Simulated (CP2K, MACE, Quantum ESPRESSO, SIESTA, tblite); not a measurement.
# How strongly do the parts of twisted InSe bilayer, 38.21° (56 atoms) bind? Programs compared

Aim: the interaction energy between the parts of twisted InSe bilayer, 38.21° (56 atoms) at a plane-wave level, and what other programs and methods make of it.

The results are calculated values.

**1. The cell**

The cell holds 56 atoms (28 In and 28 Se), with edges of 10.58, 10.58 and 25.91 Å. Recipe: InSe (a = 4.0 Å) under InSe (a = 4.0 Å), bilayer, commensurate cell of 7 unit cells a layer, twist 38.21 deg; facing planes 3.23 Å apart; 12 Å of vacuum; layers as built, displaced by a Gaussian of 0.01 Å. Regions: layer 1, 28 atoms; layer 2, 28 atoms.

**2. The reference input**

Quantum ESPRESSO 7.5: Kohn-Sham DFT, PBE+D3(BJ), SSSP efficiency 1.3.0 pseudopotentials, plane waves. Its input, pw.in, for the unchanged cell:

```
&control
  calculation = 'scf'
  pseudo_dir = './pseudo'
  outdir = './tmp'
  disk_io = 'none'
  tprnfor = .true.
/
&system
  ibrav = 0
  nat = 56
  ntyp = 2
  ecutwfc = 50
  ecutrho = 400
  nosym = .true.
  occupations = 'smearing'
  smearing = 'fd'
  degauss = 0.003675
  vdw_corr = 'dft-d3'
  dftd3_version = 4
  dftd3_threebody = .false.
/
&electrons
  conv_thr = 2.8e-07
  electron_maxstep = 100
  mixing_beta = 0.4
  mixing_mode = 'local-TF'
  diagonalization = 'david'
/
ATOMIC_SPECIES
In 114.818 In.upf
Se 78.971 Se.upf
CELL_PARAMETERS angstrom
10.58300 0.00000 0.00000
-5.29150 9.16515 0.00000
0.00000 0.00000 25.91000
ATOMIC_POSITIONS crystal
In 0.19081 0.23687 0.38868
In 0.19204 0.24019 0.28069
Se 0.23717 0.04775 0.43798
Se 0.23976 0.04781 0.23192
[... 50 atom lines left out ...]
Se 0.95369 0.76167 0.76858
Se 0.95216 0.76209 0.56230
K_POINTS gamma
```

```console
$ OMP_NUM_THREADS=1 mpirun -np 4 pw.x -in pw.in > output.txt
```

Wall time 9.1 min (4 MPI ranks of Arm Neoverse V2, shared host); peak memory 6.4 GiB; 36 min of CPU time.

It converged with an r.m.s. force component of 0.20 eV/Å.

**3. The levels**

Every level solves the same cells as single points, and levels with atom-centred bases add cells with ghost atoms. CPU time is summed over a level's finished runs, on a host shared with the other runs, so it is rough; the force column is the median over cells of the r.m.s. difference of force components from the reference.

| level | basis or training data | k-points | runs finished | CPU time | peak memory (GiB) | force difference (meV/Å) |
| --- | --- | --- | --- | --- | --- | --- |
| QE, PBE+D3(BJ) | plane waves, SSSP efficiency, 50/400 Ry | Γ | 3 of 3 | 68 min | 6.4 | reference |
| CP2K double zeta, PBE+D3(BJ) | DZVP-MOLOPT-SR, GTH-PBE potentials, 800 Ry | Γ | 5 of 5 | - | - | 42 |
| QE, PBE | plane waves, SSSP efficiency, 50/400 Ry | Γ | 3 of 3 | 45 min | 6.4 | 39 |
| MACE MP-0b3 medium | trained on PBE(+U) plane-wave data | - | 3 of 3 | - | - | 50 |
| MACE MPA-0 medium | trained on PBE(+U) plane-wave data | - | 3 of 3 | - | - | 90 |

Runs without a converged result: tblite GFN1-xTB, 3 single points (refused). A level enters a table below only where it finished every cell that the table needs.

The reference's own r.m.s. force component runs from 189 to 223 meV/Å over these cells.

**4. Interaction energy**

Whole cell less its two parts, each frozen at its place in the whole and solved in the same cell at the same level, so that each level's energy zero cancels. The face is 96.99 Å²; the nearest atoms of the two parts stand 3.23 Å apart. Counterpoise: each part solved again with the other's basis functions left in place, without its atoms.

| level | interaction (eV) | per area (meV/Å²) | with counterpoise (meV/Å²) | pairwise dispersion term (meV/Å²) | the rest (meV/Å²) | net force on the upper part, outwards (eV/Å) |
| --- | --- | --- | --- | --- | --- | --- |
| QE, PBE+D3(BJ) | -1.620 | -16.7 | - | -19.6 | 2.9 | 0.21 |
| CP2K double zeta, PBE+D3(BJ) | -1.644 | -16.9 | -16.3 | -19.3 | 2.4 | 0.25 |
| QE, PBE | 0.277 | 2.9 | - | - | - | 1.31 |
| MACE MP-0b3 medium | 0.094 | 1.0 | - | - | - | 1.66 |
| MACE MPA-0 medium | 0.533 | 5.5 | - | - | - | 1.78 |

The rest is the uncorrected interaction less the dispersion term. Worked for the reference: -71831.8738 eV for the whole, less -35915.1398 and -35915.1139 eV for the parts, leaves -1.6201 eV; over 96.99 Å² that is -16.7 meV/Å², or -0.27 J/m².

**5. Gaps**

Highest filled to lowest empty Kohn-Sham level on the runs' k-points, in eV; a dash marks partly filled levels or a spacing under 0.15 eV.

| level | whole | lower part | upper part |
| --- | --- | --- | --- |
| QE, PBE+D3(BJ) | 1.15 | 1.73 | 1.71 |
| CP2K double zeta, PBE+D3(BJ) | 1.13 | 1.71 | 1.69 |
| QE, PBE | 1.15 | 1.73 | 1.71 |

**6. Findings**

With plane waves (PBE+D3(BJ)) the parts bind by 16.7 meV/Å² at this geometry: the dispersion term gives -19.6 and the rest 2.9 meV/Å². The reference's net force on the upper part is 0.21 eV/Å away from the lower one, so its minimum lies at another spacing. CP2K double zeta, PBE+D3(BJ) gives -16.9 meV/Å²; counterpoise takes 0.6 off the binding and leaves -16.3, both within 1 meV/Å² of the reference.

CP2K double zeta, PBE+D3(BJ) shares the reference's dispersion term within 1 meV/Å², so agreement with it tests only the rest. QE, PBE gives 2.9 meV/Å², which is the reference less its dispersion term, as it must be. The learned potentials give 1.0 (MACE MP-0b3 medium) and 5.5 (MACE MPA-0 medium) meV/Å². They carry no dispersion term, so the fair yardstick is the reference without it, 2.9 meV/Å². The gap of the whole cell runs from 1.13 to 1.15 eV over the DFT levels.

Caveats: The parts are frozen, so their deformation isn't counted. Without counterpoise, atom-centred bases tend to overbind, since each part borrows the other's functions; counterpoise can overcorrect a small basis. The parts also feel their periodic images across the vacuum, and no dipole correction is made. No level relaxed the geometry, so these aren't equilibrium binding energies. The reference samples only Γ, in a cell whose shortest periodic width is 9 Å. The reference isn't exact: its cutoffs and mesh weren't converged further here. The learned potentials mimic data converged in k, so the sampling error of the reference's coarse mesh counts against them here, while programs on the same mesh share it. Spin–orbit coupling is left out. Where levels are smeared, the DFT runs use Fermi–Dirac occupations at 580 K (0.05 eV), and energies are free energies.

[Logs are printed without paths, hosts, clocks, repeated set-up lines and the standing remarks that a program may print on its own settings, such as how far it seeks lower states.]

[Hosts, paths, dates, database ids (printed as entryN), source tags and the programs' standing remarks are cut or masked in the printed files.]
